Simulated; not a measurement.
Computed results, one entry a study.

```json
{"subject": "AlPt3N (built on the sites of a database entry of InNi3N): phonons and vibrational spectra", "lattice_ang": [[4.1073, -0.0, 0.0], [-0.0, 4.1073, 0.0], [0.0, 0.0, 4.1073]], "atoms": [["Al", 1.0, 0.0, 1.0], ["Pt", 0.5, 0.5, 1.0], ["Pt", 0.5, 0.0, 0.5], ["Pt", 1.0, 0.5, 0.5], ["N", 0.5, 0.5, 0.5]], "method": "DFT LDA, scalar-relativistic, plane waves, PAW", "program": "unnamed code", "settings_of_one_run": "cutoff 420 eV, 8×8×8 k-mesh, 4×4×4 q-mesh, Methfessel-Paxton occupations, smearing width 0.15 eV", "cost": "6 runs, 11 min in all on 8 threads of Intel Xeon Platinum 8259CL at 2.50GHz (Skylake/Cascade Lake), shared host (the runs of this entry)", "notes": "The structure was built from a prototype and need not be the compound’s stable phase. The program’s warnings: vibrations at or below zero. With no gap, or one that is small against the smearing, the frequencies hang on the k mesh and the smearing, most of all near Kohn anomalies. Spin-orbit coupling is left out, which can matter for the heavy elements here. The starting cell was built on a prototype and not taken from a measurement, so the phase need not exist. These are harmonic frequencies at zero temperature: anharmonic shifts, linewidths and thermal expansion are left out.", "results": {"space_group_after_relaxation_within_0p01_a": "Pm-3m", "volume_per_atom": "13.9 Å³", "electronic_character": "no gap on this mesh", "highest_optical_mode_at_the_zone_centre_no_lo_to_term": "349 cm⁻¹", "lowest_optical_zone_centre_mode": "-139 cm⁻¹", "lowest_mode_on_the_q_mesh_acoustic_modes_at_gamma_apart": "-139 cm⁻¹", "highest_frequency_on_the_path_or_at_a_solved_wavevector": "587 cm⁻¹", "imaginary_modes_on_the_4x4x4_q_mesh": "yes"}}
```

[Logs are printed without paths, hosts, clocks, repeated set-up lines and the standing remarks that a program may print on its own settings, such as how far it seeks lower states.]

[Hosts, paths, dates, database ids (printed as entryN), source tags and the programs' standing remarks are cut or masked in the printed files.]
